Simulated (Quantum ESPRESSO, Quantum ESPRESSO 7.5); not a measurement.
**1T-ZrSe2, 2 layers, AA stacking: a series in the field along the normal**

Wanted: a table for 1T-ZrSe2, 2 layers, AA stacking against the field along the normal, and what can be fitted to it.

Main program and level: Quantum ESPRESSO 7.5; plane-wave DFT, PBE, GBRV ultrasoft pseudopotentials (geometry by pw.x at PBE-D3(BJ), GBRV ultrasoft).

## 1. Starting point

The cell holds 6 atoms: 4 Se and 2 Zr. Its edges and angles: a = 3.800 Å, b = 3.800 Å, c = 27.127 Å, α = 90.0°, β = 90.0°, γ = 120.0°. It derives from ZrSe2. Vacuum lies along c.

Set-up: Cell and atoms are relaxed without a field with a D3(BJ) correction and then held. Sawtooth field with dipole correction, 17 Å of vacuum in the starting cell, Fermi-Dirac smearing of 0.002 Ry; bands along a path at each field.

Members -0.05, 0.1, -0.1, 0.2, -0.2, 0.3 and -0.3 took the same steps and show in the table alone.

## 2. Variable-cell relaxation of the reference

What the set-up leaves free in this member is relaxed.

The input, ref.relax.in:

```
&control
  prefix = 'ref.relax'
  outdir = './out'
  pseudo_dir = './pseudo'
  nstep = 80
  forc_conv_thr = 0.0004
  calculation = 'vc-relax'
  etot_conv_thr = 1e-06
/
&system
  ibrav = 0
  nat = 6
  ntyp = 2
  ecutwfc = 50
  ecutrho = 250
  vdw_corr = 'grimme-d3'
  dftd3_version = 4
  occupations = 'smearing'
  smearing = 'fd'
  degauss = 0.004
/
&electrons
  conv_thr = 1e-09
  mixing_beta = 0.4
  electron_maxstep = 120
  mixing_mode = 'plain'
/
&ions
/
&cell
  cell_dofree = '2Dxy'
  press_conv_thr = 0.3
/
ATOMIC_SPECIES
  Se  78.9710  se_pbe_v1.uspp.F.UPF
  Zr  91.2240  zr_pbe_v1.uspp.F.UPF
CELL_PARAMETERS angstrom
  3.80000000000000 0.00000000000000 0.00000000000000
  -1.90000000000000 3.29089653438087 0.00000000000000
  0.00000000000000 0.00000000000000 27.12669233232332
ATOMIC_POSITIONS crystal
  Se  0.666666666700 0.333333333300 0.313344505695
  Zr  0.000000000000 0.000000000000 0.377181005252
  Se  0.333333333300 0.666666666700 0.441017504810
  Se  0.666666666700 0.333333333300 0.558982495190
  Zr  0.000000000000 0.000000000000 0.622818994748
  Se  0.333333333300 0.666666666700 0.686655494305
K_POINTS automatic
  12 12 1 0 0 0
```

Command:

```bash
OMP_NUM_THREADS=1 mpirun -n 4 pw.x -nk 4 -in ref.relax.in > ref.relax.out
```

What it wrote:

```text
Program PWSCF v.7.5 starts
[citation notice left out]

     Parallel version (MPI & OpenMP), running on       4 processor cores
     Number of MPI processes:                 4
     Threads/MPI process:                     1

     MPI processes distributed on     1 nodes
[...]
Current dimensions of program PWSCF are:
     Max number of different atomic species (ntypx) = 10
     Max number of k-points (npk) =  40000
     Max angular momentum in pseudopotentials (lmaxx) =  4
     Message from routine setup:
     using ibrav=0 with symmetry is DISCOURAGED, use correct ibrav instead

     K-points division:     npool     =       4
     Subspace diagonalization in iterative solution of the eigenvalue problem:
     a serial algorithm will be used

     G-vector sticks info
     --------------------
     sticks:   dense  smooth     PW     G-vecs:    dense   smooth      PW
     Sum         889     703    211               152597   109113   17363

     Using Slab Decomposition

     bravais-lattice index     =            0
     lattice parameter (alat)  =       7.1810  a.u.
     unit-cell volume          =    2289.2397 (a.u.)^3
     number of atoms/cell      =            6
     number of atomic types    =            2
     number of electrons       =        48.00
     number of Kohn-Sham states=           29
     kinetic-energy cutoff     =      50.0000  Ry
     charge density cutoff     =     250.0000  Ry
     scf convergence threshold =      1.0E-09
     mixing beta               =       0.4000
     number of iterations used =            8  plain     mixing
     energy convergence thresh.=      1.0E-06
     force convergence thresh. =      4.0E-04
     press convergence thresh. =      3.0E-01
     Exchange-correlation= SLA  PW   PBE  PBE
                           (   1   4   3   4   0   0   0)
     nstep                     =           80

     celldm(1)=   7.180959  celldm(2)=   0.000000  celldm(3)=   0.000000
     celldm(4)=   0.000000  celldm(5)=   0.000000  celldm(6)=   0.000000

     crystal axes: (cart. coord. in units of alat)
               a(1) = (   1.000000   0.000000   0.000000 )
               a(2) = (  -0.500000   0.866025   0.000000 )
               a(3) = (   0.000000   0.000000   7.138603 )

     reciprocal axes: (cart. coord. in units 2 pi/alat)
               b(1) = (  1.000000  0.577350 -0.000000 )
               b(2) = (  0.000000  1.154701  0.000000 )
               b(3) = (  0.000000 -0.000000  0.140083 )

     PseudoPot. # 1 for Se read from file:
     ./pseudo/se_pbe_v1.uspp.F.UPF
     Pseudo is Ultrasoft + core correction, Zval =  6.0
     Generated by new atomic code, or converted to UPF format
     Using radial grid of  877 points,  6 beta functions with:
                l(1) =   0
                l(2) =   0
                l(3) =   1
                l(4) =   1
                l(5) =   2
                l(6) =   2
     Q(r) pseudized with  8 coefficients,  rinner =    1.300   1.300   1.300
                                                       1.300   1.300

     PseudoPot. # 2 for Zr read from file:
     ./pseudo/zr_pbe_v1.uspp.F.UPF
     Pseudo is Ultrasoft + core correction, Zval = 12.0
     Generated by new atomic code, or converted to UPF format
     Using radial grid of  887 points,  6 beta functions with:
                l(1) =   0
                l(2) =   0
                l(3) =   1
                l(4) =   1
                l(5) =   2
                l(6) =   2
     Q(r) pseudized with  6 coefficients,  rinner =    1.200   1.200   1.200
                                                       1.200   1.200

     atomic species   valence    mass     pseudopotential
     Se                6.00    78.97100     Se( 1.00)
     Zr               12.00    91.22400     Zr( 1.00)

     12 Sym. Ops., with inversion, found

   Cartesian axes

     site n.     atom                  positions (alat units)
         1        Se     tau(   1) = (   0.5000000   0.2886751   2.2368421  )
         2        Zr     tau(   2) = (   0.0000000   0.0000000   2.6925455  )
         3        Se     tau(   3) = (  -0.0000000   0.5773503   3.1482490  )
         4        Se     tau(   4) = (   0.5000000   0.2886751   3.9903543  )
         5        Zr     tau(   5) = (   0.0000000   0.0000000   4.4460577  )
         6        Se     tau(   6) = (  -0.0000000   0.5773503   4.9017611  )

     --------------------------------------------
     DFT-D3 Dispersion Correction (3-body terms):
     --------------------------------------------
       Reference C6 values for interpolation:

         atom   Coordination number   C6
         Se         0.000           427.35
         Se         0.990           427.57
         Se         1.981           421.05
         Zr         0.000          3645.44
         Zr         1.935          1137.36
         Zr         3.911           917.38

       Values used:

         atom   Coordination number  R0_AB[au]  C6      C8
         Se         3.079            3.332    421.05  29958.36
         Zr         8.219            3.836    917.38 152111.45
         Se         3.150            3.332    421.05  29958.36
         Se         3.150            3.332    421.05  29958.36
         Zr         8.219            3.836    917.38 152111.45
         Se         3.079            3.332    421.05  29958.36

         Molecular C6 ( Ry / a.u.^6 ) =     20296.94

     number of k points=    19  Fermi-Dirac smearing, width (Ry)=  0.0040
                       cart. coord. in units 2pi/alat
        k(    1) = (   0.0000000   0.0000000   0.0000000), wk =   0.0138889
        k(    2) = (   0.0000000   0.0962250   0.0000000), wk =   0.0833333
        k(    3) = (   0.0000000   0.1924501   0.0000000), wk =   0.0833333
        k(    4) = (   0.0000000   0.2886751   0.0000000), wk =   0.0833333
        k(    5) = (   0.0000000   0.3849002   0.0000000), wk =   0.0833333
        k(    6) = (   0.0000000   0.4811252   0.0000000), wk =   0.0833333
        k(    7) = (   0.0000000  -0.5773503   0.0000000), wk =   0.0416667
        k(    8) = (   0.0833333   0.1443376   0.0000000), wk =   0.0833333
        k(    9) = (   0.0833333   0.2405626   0.0000000), wk =   0.1666667
        k(   10) = (   0.0833333   0.3367877   0.0000000), wk =   0.1666667
[...]
k(   19) = (   0.3333333   0.5773503   0.0000000), wk =   0.0277778

     Dense  grid:   152597 G-vectors     FFT dimensions: (  40,  40, 270)

     Smooth grid:   109113 G-vectors     FFT dimensions: (  36,  36, 240)

     Estimated max dynamical RAM per process >     279.21 MB

[...]
total cpu time spent up to now is      145.5 secs

     per-process dynamical memory:   161.9 Mb

     Self-consistent Calculation

     iteration #  1     ecut=    50.00 Ry     beta= 0.40
     Davidson diagonalization with overlap
     ethr =  1.00E-06,  avg # of iterations =  7.7

     negative rho (up, down):  1.276E-01 0.000E+00

     total cpu time spent up to now is      155.2 secs

     total energy              =    -373.43826655 Ry
     estimated scf accuracy    <       0.00268728 Ry

[...]
iteration # 12     ecut=    50.00 Ry     beta= 0.40
[...]
negative rho (up, down):  1.277E-01 0.000E+00

[...]
End of self-consistent calculation

[...]
the Fermi energy is     0.5613 ev

!    total energy              =    -373.43938290 Ry
     estimated scf accuracy    <          1.1E-10 Ry
     smearing contrib. (-TS)   =      -0.00032755 Ry
     internal energy E=F+TS    =    -373.43905535 Ry

     The total energy is F=E-TS. E is the sum of the following terms:
     one-electron contribution =   -1772.51599605 Ry
     hartree contribution      =     890.63163646 Ry
     xc contribution           =    -154.23654765 Ry
     ewald contribution        =     662.81526205 Ry
     DFT-D3 Dispersion         =      -0.13341016 Ry

     convergence has been achieved in  12 iterations

     negative rho (up, down):  1.277E-01 0.000E+00

     Forces acting on atoms (cartesian axes, Ry/au):

     atom    1 type  1   force =    -0.00000000    0.00000000    0.03068939
     atom    2 type  2   force =    -0.00000000   -0.00000000    0.00174608
     atom    3 type  1   force =    -0.00000000   -0.00000000   -0.02747784
     atom    4 type  1   force =     0.00000000   -0.00000000    0.02747784
     atom    5 type  2   force =    -0.00000000   -0.00000000   -0.00174608
     atom    6 type  1   force =     0.00000000    0.00000000   -0.03068939

     Total force =     0.058308     Total SCF correction =     0.000053

     Computing stress (Cartesian axis) and pressure

     negative rho (up, down):  1.277E-01 0.000E+00
          total   stress  (Ry/bohr**3)                   (kbar)     P=      -18.98
  -0.00009757   0.00000000   0.00000000          -14.35        0.00        0.00
   0.00000000  -0.00009757   0.00000000            0.00      -14.35        0.00
   0.00000000   0.00000000  -0.00019203            0.00        0.00      -28.25

     Energy error            =      1.1E-02 Ry
     Gradient error          =      3.1E-02 Ry/Bohr
     Cell gradient error     =      1.4E+01 kbar

     number of scf cycles    =   3
     number of bfgs steps    =   2

     enthalpy           old  =    -373.4281266493 Ry
     enthalpy           new  =    -373.4393828976 Ry

     CASE: enthalpy          _new < enthalpy          _old

     new trust radius        =       0.0908398437 bohr
     new conv_thr            =       0.0000000008 Ry

     new unit-cell volume =   2211.26600 a.u.^3 (   327.67581 Ang^3 )
     density =      2.52536 g/cm^3

CELL_PARAMETERS (angstrom)
   3.734723519   0.000000000   0.000000000
  -1.867361759   3.234365443   0.000000000
   0.000000000   0.000000000  27.126692332

ATOMIC_POSITIONS (crystal)
Se               0.6666666667        0.3333333333        0.3173719356
Zr              -0.0000000000       -0.0000000000        0.3773445000
Se               0.3333333333        0.6666666667        0.4373032089
Se               0.6666666667        0.3333333333        0.5626967911
Zr              -0.0000000000       -0.0000000000        0.6226555000
Se               0.3333333333        0.6666666667        0.6826280644

[...]
NEW-OLD atomic charge density approx. for the potential
     New effective cutoffs (rho, wfc):  258.61   51.75

     negative rho (up, down):  1.273E-01 0.000E+00

     total cpu time spent up to now is      212.8 secs

     per-process dynamical memory:   161.9 Mb

[...]
!    total energy              =    -373.44769725 Ry
[...]
Total force =     0.015936     Total SCF correction =     0.000039
[...]
number of bfgs steps    =   3
[...]
new trust radius        =       0.0306110011 bohr
[...]
!    total energy              =    -373.44817539 Ry
[...]
Total force =     0.004481     Total SCF correction =     0.000039
[...]
number of bfgs steps    =   4
[...]
new trust radius        =       0.0037141449 bohr
[...]
!    total energy              =    -373.44822211 Ry
[...]
Total force =     0.004552     Total SCF correction =     0.000006
[...]
number of bfgs steps    =   5
[...]
WARNING: bfgs curvature condition failed, Theta= 0.854
     new trust radius        =       0.0040855594 bohr
[...]
!    total energy              =    -373.45111644 Ry
[...]
Total force =     0.004873     Total SCF correction =     0.000024
[...]
number of bfgs steps    =  18
[...]
new trust radius        =       0.1254049186 bohr
[...]
Self-consistent Calculation

     iteration #  1     ecut=    50.00 Ry     beta= 0.40
     Davidson diagonalization with overlap
     ethr =  1.00E-06,  avg # of iterations = 11.0

     negative rho (up, down):  1.255E-01 0.000E+00

     total cpu time spent up to now is     1250.1 secs

     total energy              =    -373.45107657 Ry
     estimated scf accuracy    <       0.00222468 Ry

[...]
iteration # 13     ecut=    50.00 Ry     beta= 0.40
[...]
negative rho (up, down):  1.256E-01 0.000E+00

[...]
End of self-consistent calculation

          k = 0.0000 0.0000 0.0000 ( 13495 PWs)   bands (ev):

   -49.1159 -49.1159 -27.1621 -27.1619 -27.0521 -27.0521 -27.0521 -27.0521
   -12.8298 -12.6013 -11.9135 -11.6598  -4.1789  -3.4703  -2.2520  -2.2520
    -2.2125  -2.2125  -1.3257  -0.1621   0.2098   0.2098   0.3371   0.3371
     1.4197   1.4197   1.4398   1.4398   1.9574

          k = 0.0000 0.0967 0.0000 ( 13576 PWs)   bands (ev):

   -49.1150 -49.1150 -27.1592 -27.1589 -27.0649 -27.0649 -27.0548 -27.0548
   -12.7679 -12.5407 -11.9051 -11.6623  -4.0937  -3.4032  -2.4988  -2.3685
    -2.2223  -2.1746  -1.0347  -0.4164  -0.2407  -0.0499  -0.0452   0.0888
     1.4903   1.5140   1.6962   1.7205   2.0998

          k = 0.0000 0.1935 0.0000 ( 13610 PWs)   bands (ev):

   -49.1127 -49.1127 -27.1510 -27.1508 -27.0997 -27.0997 -27.0623 -27.0623
   -12.5948 -12.3722 -11.8801 -11.6686  -3.8658  -3.2452  -2.8896  -2.5808
    -2.1549  -2.0856  -1.4103  -1.2762  -0.6450  -0.4642  -0.3119  -0.0559
     1.3856   1.3901   2.1635   2.1822   2.3943

          k = 0.0000 0.2902 0.0000 ( 13654 PWs)   bands (ev):

   -49.1095 -49.1095 -27.1490 -27.1490 -27.1376 -27.1375 -27.0726 -27.0726
   -12.3508 -12.1391 -11.8350 -11.6714  -3.6482  -3.1562  -3.1014  -2.7537
    -2.3325  -2.1126  -2.0311  -2.0139  -0.7642  -0.6993  -0.5977  -0.2653
     1.1446   1.1886   2.5084   2.5656   2.6674

          k = 0.0000 0.3870 0.0000 ( 13700 PWs)   bands (ev):

   -49.1064 -49.1064 -27.1942 -27.1941 -27.1278 -27.1276 -27.0828 -27.0828
   -12.1151 -11.9316 -11.7512 -11.6387  -3.7566  -3.5240  -3.2717  -2.8526
    -2.6093  -2.1469  -2.0440  -2.0224  -1.1512  -0.8870  -0.6991  -0.5744
     0.9232   1.0081   2.7301   2.7878   2.9274

          k = 0.0000 0.4837 0.0000 ( 13706 PWs)   bands (ev):

   -49.1041 -49.1041 -27.2278 -27.2278 -27.1196 -27.1194 -27.0903 -27.0903
   -11.9803 -11.8566 -11.6200 -11.5368  -4.1331  -4.0305  -3.2683  -2.8185
    -2.3162  -2.2173  -2.0789  -2.0672  -1.4897  -0.8986  -0.8124  -0.6855
     0.7856   0.8855   2.8766   2.9013   3.1748

[...]
-12.2202 -12.0
[key lines of the parts left out:]
total energy              =    -373.45158567 Ry
the Fermi energy is     0.4841 ev
convergence has been achieved in  13 iterations
```

The job ended after 27 min (4 MPI ranks of Arm Neoverse V1, shared host; peak memory 1.3 GiB).

Relaxation path (22 of 25):

| step | energy less that of the first step (eV) | largest force (eV/Å) | volume (Å³) |
| --- | --- | --- | --- |
| 1 | 0.0000 | 1.4155 | 339.23 |
| 2 | -0.1905 | 1.1273 | 336.00 |
| 3 | -0.3436 | 0.7891 | 332.55 |
| 4 | -0.4567 | 0.2409 | 327.68 |
| 6 | -0.4639 | 0.0648 | 326.69 |
| 7 | -0.4646 | 0.0648 | 326.98 |
| 8 | -0.4656 | 0.0616 | 327.37 |
| 9 | -0.4670 | 0.0563 | 327.92 |
| 10 | -0.4686 | 0.0485 | 328.71 |
| 11 | -0.4706 | 0.0523 | 329.82 |
| 12 | -0.4723 | 0.0671 | 331.36 |
| 14 | -0.4745 | 0.0848 | 333.33 |
| 15 | -0.4764 | 0.0900 | 334.00 |
| 16 | -0.4797 | 0.0946 | 334.72 |
| 17 | -0.4850 | 0.0977 | 335.51 |
| 18 | -0.4931 | 0.0962 | 336.28 |
| 19 | -0.5033 | 0.0738 | 336.77 |
| 20 | -0.5096 | 0.0480 | 335.62 |
| 22 | -0.5183 | 0.0196 | 331.36 |
| 23 | -0.5189 | 0.0006 | 329.92 |
| 24 | -0.5189 | 0.0002 | 329.95 |
| 25 | -0.5188 | 0.0002 | 329.95 |

| cell as run | before | after | change |
| --- | --- | --- | --- |
| a (Å) | 3.800 | 3.748 | -1.4 % |
| b (Å) | 3.800 | 3.748 | -1.4 % |

The atoms that moved most (Å, along periodic axes as changes of fractional coordinates times the final cell, across vacuum about the mean position):

| atom | dx | dy | dz | length |
| --- | --- | --- | --- | --- |
| Se6 | 0.000 | 0.000 | -0.428 | 0.428 |
| Se1 | 0.000 | 0.000 | 0.428 | 0.428 |
| Zr5 | 0.000 | 0.000 | -0.294 | 0.294 |
| Zr2 | 0.000 | 0.000 | 0.294 | 0.294 |
| Se3 | 0.000 | 0.000 | 0.156 | 0.156 |
| Se4 | 0.000 | 0.000 | -0.156 | 0.156 |

Final coordinates:

```cif
data_structure
_symmetry_space_group_name_H-M 'P 1'
_symmetry_Int_Tables_number 1
_cell_length_a 3.7476
_cell_length_b 3.7476
_cell_length_c 27.1267
_cell_angle_alpha 90.000
_cell_angle_beta 90.000
_cell_angle_gamma 120.000
_cell_volume 329.95
loop_
_atom_site_label
_atom_site_type_symbol
_atom_site_fract_x
_atom_site_fract_y
_atom_site_fract_z
_atom_site_occupancy
Se1 Se 0.66667 0.33333 0.32911 1
Zr2 Zr 0.00000 0.00000 0.38801 1
Se3 Se 0.33333 0.66667 0.44678 1
Se4 Se 0.66667 0.33333 0.55322 1
Zr5 Zr 0.00000 0.00000 0.61199 1
Se6 Se 0.33333 0.66667 0.67089 1
```

 The last row is no step: it is a fresh SCF in the final cell with a new plane-wave basis, +0 meV from the row before.

Numbers from this step:

```
free energy             : -5081.0769 eV
energy at zero smearing : -5081.0760 eV
Fermi energy            : 0.6145 eV
```

(Part 1 of 4 ends here.)

[Logs are printed without paths, hosts, clocks, repeated set-up lines and the standing remarks that a program may print on its own settings, such as how far it seeks lower states.]

[Hosts, paths, dates, database ids (printed as entryN), source tags and the programs' standing remarks are cut or masked in the printed files.]

[Maps of the electrostatic potential energy from the unnamed code leave out the sawtooth potential of an applied field or a dipole correction, so their vacuum need not be flat; planar profiles and work functions include it.]
